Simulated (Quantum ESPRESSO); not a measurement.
## Carriers in MgH2 (invented, CdI2 type)

How do electrons and holes move in MgH2 (invented, CdI2 type)? Find the band edges, their curvature and the transport coefficients against doping.

Method: DFT LDA, scalar-relativistic, plane waves, GBRV ultrasoft pseudopotentials, in Quantum ESPRESSO 7.5.

## Step 1: Set-up

Symmetry: P-3m1, No. 164, trigonal system. The conventional cell has a = 2.998 Å, b = 2.998 Å, c = 5.348 Å, α = 90.00°, β = 90.00°, γ = 120.00°. Nearest to Mg lie 6 H at 2.12 Å. Nearest to H lie 3 Mg at 2.12 Å. Farther neighbours are not listed.

## Step 2: A first look on a coarse mesh

A cheap first run: it tells metal from semiconductor and sets the mesh and the occupations of what follows.

probe.in reads:

```
&CONTROL
  calculation = 'scf'
  prefix      = 'x'
  outdir      = './tmp'
  pseudo_dir  = './pseudo'
  tprnfor     = .true.
  tstress     = .true.
  verbosity   = 'high'
/
&SYSTEM
  ibrav       = 0
  nat         = 3
  ntyp        = 2
  ecutwfc     = 45.0
  ecutrho     = 270.0
  occupations = 'smearing'
  smearing    = 'gaussian'
  degauss     = 0.01
/
&ELECTRONS
  conv_thr         = 1.0d-07
  mixing_beta      = 0.7
  electron_maxstep = 100
/
ATOMIC_SPECIES
 Mg     24.3050  Mg.upf
 H       1.0080  H.upf
CELL_PARAMETERS angstrom
     2.998132727    0.000000000    0.000000000
    -1.499066363    2.596459105    0.000000000
     0.000000000    0.000000000    5.347970000
ATOMIC_POSITIONS crystal
 Mg     0.000000000   0.000000000   0.000000000
 H      0.333333333   0.666666667   0.228869000
 H      0.666666667   0.333333333   0.771131000
K_POINTS automatic
 9 9 4 0 0 0
```

On the command line:

```sh
OMP_NUM_THREADS=1 mpirun -n 4 pw.x -nk 4 -in probe.in > probe.out
```

The program printed:

```text
Program PWSCF v.7.5

     This program is part of the open-source Quantum ESPRESSO suite
     for quantum simulation of materials; please cite
         "P. Giannozzi et al., J. Phys.:Condens. Matter 21 395502 (2009);
         "P. Giannozzi et al., J. Phys.:Condens. Matter 29 465901 (2017);
         "P. Giannozzi et al., J. Chem. Phys. 152 154105 (2020);
     in publications or presentations arising from this work. More details at

     Message from routine setup:
     using ibrav=0 with symmetry is DISCOURAGED, use correct ibrav instead

     G-vector sticks info
     --------------------
     sticks:   dense  smooth     PW     G-vecs:    dense   smooth      PW
     Sum         595     397    121                21071    11395    2005

     Using Slab Decomposition

     bravais-lattice index     =            0
     lattice parameter (alat)  =       5.6656  a.u.
     unit-cell volume          =     280.9428 (a.u.)^3
     number of atoms/cell      =            3
     number of atomic types    =            2
     number of electrons       =        12.00
     number of Kohn-Sham states=           10
     kinetic-energy cutoff     =      45.0000  Ry
     charge density cutoff     =     270.0000  Ry
     scf convergence threshold =      1.0E-07
     mixing beta               =       0.7000
     number of iterations used =            8  plain     mixing
     Exchange-correlation=  SLA  PZ   NOGX NOGC
                           (   1   1   0   0   0   0   0)

     celldm(1)=   5.665650  celldm(2)=   0.000000  celldm(3)=   0.000000
     celldm(4)=   0.000000  celldm(5)=   0.000000  celldm(6)=   0.000000

     crystal axes: (cart. coord. in units of alat)
               a(1) = (   1.000000   0.000000   0.000000 )
               a(2) = (  -0.500000   0.866025   0.000000 )
               a(3) = (   0.000000   0.000000   1.783767 )

     reciprocal axes: (cart. coord. in units 2 pi/alat)
               b(1) = (  1.000000  0.577350 -0.000000 )
               b(2) = (  0.000000  1.154701  0.000000 )
               b(3) = (  0.000000 -0.000000  0.560611 )

     PseudoPot. # 1 for Mg read from file:
     ./pseudo/Mg.upf
     Pseudo is Ultrasoft, Zval = 10.0
     Using radial grid of  821 points,  7 beta functions with:
                l(1) =   0
                l(2) =   0
                l(3) =   0
                l(4) =   1
                l(5) =   1
                l(6) =   2
                l(7) =   2
     Q(r) pseudized with  8 coefficients,  rinner =    1.200   1.200   1.200
                                                       1.200   1.200

     PseudoPot. # 2 for H  read from file:
     ./pseudo/H.upf
     Pseudo is Ultrasoft, Zval =  1.0
     Using radial grid of  615 points,  2 beta functions with:
                l(1) =   0
                l(2) =   0
     Q(r) pseudized with  8 coefficients,  rinner =    0.700

     atomic species   valence    mass     pseudopotential
     Mg               10.00    24.30500     Mg( 1.00)
     H                 1.00     1.00800     H ( 1.00)

     12 Sym. Ops., with inversion, found

                                    s                        frac. trans.

      isym =  1     identity

 cryst.   s( 1) = (     1          0          0      )
                  (     0          1          0      )
                  (     0          0          1      )

 cart.    s( 1) = (  1.0000000  0.0000000  0.0000000 )
                  (  0.0000000  1.0000000  0.0000000 )
                  (  0.0000000  0.0000000  1.0000000 )

      isym =  2     180 deg rotation - cart. axis [1,0,0]

 cryst.   s( 2) = (     1          0          0      )
                  (    -1         -1          0      )
                  (     0          0         -1      )

 cart.    s( 2) = (  1.0000000 -0.0000000  0.0000000 )
                  (  0.0000000 -1.0000000  0.0000000 )
                  (  0.0000000  0.0000000 -1.0000000 )

      isym =  3     120 deg rotation - cryst. axis [0,0,1]

 cryst.   s( 3) = (     0          1          0      )
                  (    -1         -1          0      )
                  (     0          0          1      )

 cart.    s( 3) = ( -0.5000000 -0.8660254  0.0000000 )
                  (  0.8660254 -0.5000000  0.0000000 )
                  (  0.0000000  0.0000000  1.0000000 )

      isym =  4     120 deg rotation - cryst. axis [0,0,-1]

 cryst.   s( 4) = (    -1         -1          0      )
                  (     1          0          0      )
                  (     0          0          1      )

 cart.    s( 4) = ( -0.5000000  0.8660254  0.0000000 )
                  ( -0.8660254 -0.5000000  0.0000000 )
                  (  0.0000000  0.0000000  1.0000000 )

      isym =  5     180 deg rotation - cryst. axis [0,1,0]

 cryst.   s( 5) = (    -1         -1          0      )
[...]
cart.    s( 5) = ( -0.5000000 -0.8660254  0.0000000 )
[...]
isym =  6     180 deg rotation - cryst. axis [1,1,0]

 cryst.   s( 6) = (     0          1          0      )
[...]
cart.    s( 6) = ( -0.5000000  0.8660254  0.0000000 )
[...]
isym =  7     inversion

 cryst.   s( 7) = (    -1          0          0      )
[...]
cart.    s( 7) = ( -1.0000000 -0.0000000  0.0000000 )
[...]
isym =  8     inv. 180 deg rotation - cart. axis [1,0,0]

 cryst.   s( 8) = (    -1          0          0      )
[...]
cart.    s( 8) = ( -1.0000000  0.0000000  0.0000000 )
[...]
isym =  9     inv. 120 deg rotation - cryst. axis [0,0,1]

 cryst.   s( 9) = (     0         -1          0      )
[...]
cart.    s( 9) = (  0.5000000  0.8660254  0.0000000 )
[...]
isym = 10     inv. 120 deg rotation - cryst. axis [0,0,-1]

 cryst.   s(10) = (     1          1          0      )
[...]
cart.    s(10) = (  0.5000000 -0.8660254  0.0000000 )
[...]
isym = 11     inv. 180 deg rotation - cryst. axis [0,1,0]

 cryst.   s(11) = (     1          1          0      )
                  (     0         -1          0      )
                  (     0          0          1      )

 cart.    s(11) = (  0.5000000  0.8660254  0.0000000 )
                  (  0.8660254 -0.5000000  0.0000000 )
                  (  0.0000000  0.0000000  1.0000000 )

      isym = 12     inv. 180 deg rotation - cryst. axis [1,1,0]

 cryst.   s(12) = (     0         -1          0      )
                  (    -1          0          0      )
[...]
k = 0.1111 0.4491-0.2803 (  1434 PWs)   bands (ev):

[...]
k = 0.1111 0.5774 0.0000 (  1450 PWs)   bands (ev):

[...]
k = 0.1111 0.5774 0.1402 (  1441 PWs)   bands (ev):

[...]
k = 0.1111 0.5774-0.2803 (  1436 PWs)   bands (ev):

[...]
k = 0.2222 0.3849 0.0000 (  1436 PWs)   bands (ev):

[...]
k = 0.2222 0.3849 0.1402 (  1434 PWs)   bands (ev):

[...]
k = 0.2222 0.3849-0.2803 (  1434 PWs)   bands (ev):

[...]
k = 0.2222 0.5132 0.0000 (  1439 PWs)   bands (ev):

[...]
k = 0.2222 0.5132 0.1402 (  1443 PWs)   bands (ev):

[...]
k = 0.2222 0.5132-0.2803 (  1448 PWs)   bands (ev):

[...]
k = 0.3333 0.5774 0.0000 (  1440 PWs)   bands (ev):

[...]
k = 0.3333 0.5774 0.1402 (  1449 PWs)   bands (ev):

[...]
k = 0.3333 0.5774-0.2803 (  1458 PWs)   bands (ev):

[...]
occupation numbers
[...]
k = 0.0000 0.1283-0.1402 (  1421 PWs)   bands (ev):

[...]
occupation numbers
[...]
k = 0.0000 0.2566-0.1402 (  1424 PWs)   bands (ev):

[...]
occupation numbers
[...]
k = 0.0000 0.3849-0.1402 (  1428 PWs)   bands (ev):

[...]
occupation numbers
[...]
k = 0.0000 0.5132-0.1402 (  1431 PWs)   bands (ev):

   -73.8886 -41.3541 -41.3169 -41.3113  -2.5428  -0.9774   3.2630   4.9134
     9.0686  10.2550

     occupation numbers
     1.0000   1.0000   1.0000   1.0000   1.0000   1.0000   0.0000   0.0000
     0.0000   0.0000

          k =-0.1111 0.3208-0.1402 (  1427 PWs)   bands (ev):

   -73.8903 -41.3357 -41.3147 -41.3136  -4.3386  -1.4723   5.3257   6.4292
     8.3322  10.2359

     occupation numbers
     1.0000   1.0000   1.0000   1.0000   1.0000   1.0000   0.0000   0.0000
     0.0000   0.0000

          k =-0.1111 0.4491-0.1402 (  1436 PWs)   bands (ev):

   -73.8888 -41.3486 -41.3192 -41.3117  -3.0465  -0.8810   3.8449   5.6116
     8.2640   8.9883

     occupation numbers
     1.0000   1.0000   1.0000   1.0000   1.0000   1.0000   0.0000   0.0000
     0.0000   0.0000

          k =-0.2222 0.5132-0.1402 (  1443 PWs)   bands (ev):

   -73.8881 -41.3478 -41.3293 -41.3107  -1.9887  -0.7630   4.0178   5.1449
     6.2386   8.4230

     occupation numbers
     1.0000   1.0000   1.0000   1.0000   1.0000   1.0000   0.0000   0.0000
     0.0000   0.0000

     the Fermi energy is     1.7132 ev

!    total energy              =    -127.36171770 Ry
     estimated scf accuracy    <          5.5E-09 Ry
     smearing contrib. (-TS)   =      -0.00000000 Ry
     internal energy E=F+TS    =    -127.36171770 Ry

     The total energy is F=E-TS. E is the sum of the following terms:
     one-electron contribution =    -134.23173056 Ry
     hartree contribution      =      63.85471332 Ry
     xc contribution           =     -17.70374935 Ry
     ewald contribution        =     -39.28095112 Ry

     convergence has been achieved in   6 iterations

     Forces acting on atoms (cartesian axes, Ry/au):

     atom    1 type  1   force =     0.00000000    0.00000000    0.00000000
     atom    2 type  2   force =    -0.00000000   -0.00000000   -0.04093460
     atom    3 type  2   force =     0.00000000    0.00000000    0.04093460
     The non-local contrib.  to forces
     atom    1 type  1   force =     0.00000000    0.00000000    0.00000000
     atom    2 type  2   force =     0.00000000   -0.00000000   -0.03642701
     atom    3 type  2   force =     0.00000000    0.00000000    0.03642701
     The ionic contribution  to forces
     atom    1 type  1   force =    -0.00000000    0.00000000    0.00000000
     atom    2 type  2   force =     0.00000000   -0.00000000    1.90379924
     atom    3 type  2   force =    -0.00000000    0.00000000   -1.90379924
     The local contribution  to forces
     atom    1 type  1   force =    -0.00000000   -0.00000000    0.00000000
     atom    2 type  2   force =     0.00000000   -0.00000000   -1.90829364
     atom    3 type  2   force =    -0.00000000    0.00000000    1.90829364
     The core correction contribution to forces
     atom    1 type  1   force =     0.00000000    0.00000000    0.00000000
     atom    2 type  2   force =     0.00000000    0.00000000    0.00000000
     atom    3 type  2   force =     0.00000000    0.00000000    0.00000000
     The Hubbard contrib.    to forces
     atom    1 type  1   force =     0.00000000    0.00000000    0.00000000
     atom    2 type  2   force =     0.00000000    0.00000000    0.00000000
     atom    3 type  2   force =     0.00000000    0.00000000    0.00000000
     The SCF correction term to forces
     atom    1 type  1   force =    -0.00000000   -0.00000000    0.00000000
     atom    2 type  2   force =    -0.00000000    0.00000000   -0.00001319
     atom    3 type  2   force =     0.00000000   -0.00000000    0.00001319

     Total force =     0.057890     Total SCF correction =     0.000019

     Computing stress (Cartesian axis) and pressure

          total   stress  (Ry/bohr**3)                   (kbar)     P=      -61.46
  -0.00025401   0.00000000   0.00000000          -37.37        0.00        0.00
   0.00000000  -0.00025401   0.00000000            0.00      -37.37        0.00
   0.00000000   0.00000000  -0.00074545            0.00        0.00     -109.66

     kinetic stress (kbar)   6147.42     -0.00      0.00
                               -0.00   6147.42      0.00
                                0.00      0.00   6167.17

     local   stress (kbar) -22523.96     -0.00     -0.00
                               -0.00 -22523.96      0.00
                               -0.00      0.00  15921.47

     nonloc. stress (kbar)   2127.25     -0.00      0.00
                               -0.00   2127.25     -0.00
                                0.00     -0.00   2116.58

     hartree stress (kbar)  16867.33      0.00      0.00
                                0.00  16867.33      0.00
                                0.00      0.00   -299.54

     exc-cor stress (kbar)  -2919.39      0.00      0.00
                                0.00  -2919.39      0.00
                                0.00      0.00  -2919.39

     corecor stress (kbar)      0.00      0.00      0.00
                                0.00      0.00      0.00
                                0.00      0.00      0.00

     ewald   stress (kbar)    263.98     -0.00      0.00
                               -0.00    263.98     -0.00
                                0.00     -0.00 -21095.95

     hubbard stress (kbar)      0.00      0.00      0.00
                                0.00      0.00      0.00
                                0.00      0.00      0.00

     DFT-D   stress (kbar)      0.00      0.00      0.00
[...]
XDM     stress (kbar)      0.00      0.00      0.00
[...]
dft-nl  stress (kbar)      0.00      0.00      0.00
                                0.00      0.00      0.00
                                0.00      0.00      0.00

     TS-vdW  stress (kbar)      0.00      0.00      0.00
                                0.00      0.00      0.00
                                0.00      0.00      0.00

     MDB     stress (kbar)      0.00      0.00      0.00
                                0.00      0.00      0.00
                                0.00      0.00      0.00

     3D-RISM stress (kbar)      0.00      0.00      0.00
                                0.00      0.00      0.00
                                0.00      0.00      0.00

     Writing all to output data dir ./tmp/x.save/ :
     XML data file, charge density, pseudopotentials, collected wavefunctions

   JOB DONE.
```

Run time: 2.6 s. Hardware: 4 MPI ranks of Arm Neoverse V1, shared host; peak memory 0.08 GiB; 10 s of CPU time.

A gap read on the k-mesh alone can miss the band edges.

Numbers from this step:

```yaml
free_energy: -1732.8444 eV
energy_per_atom: -577.6148 eV
volume_per_atom: 13.88 Å³
pressure: -6.147 GPa
gap_on_the_ground_state_mesh: 3.824 eV
```

Force by atom:

```csv
atom,x (eV/Å),y (eV/Å),z (eV/Å),size
Mg1,0.00,0.00,0.00,0.00
H2,0.00,0.00,-1.05,1.05
H3,0.00,0.00,1.05,1.05
```

The cell starts stretched (-6.1 GPa), and the mesh shows a gap of 3.82 eV.

(Part 1 of 6 ends here.)

[Launcher and loader lines and one remark on files are left out of these logs.]

[Logs are printed without paths, hosts, clocks, repeated set-up lines and the standing remarks that a program may print on its own settings, such as how far it seeks lower states.]

[Hosts, paths, dates, database ids (printed as entryN), source tags and the programs' standing remarks are cut or masked in the printed files.]
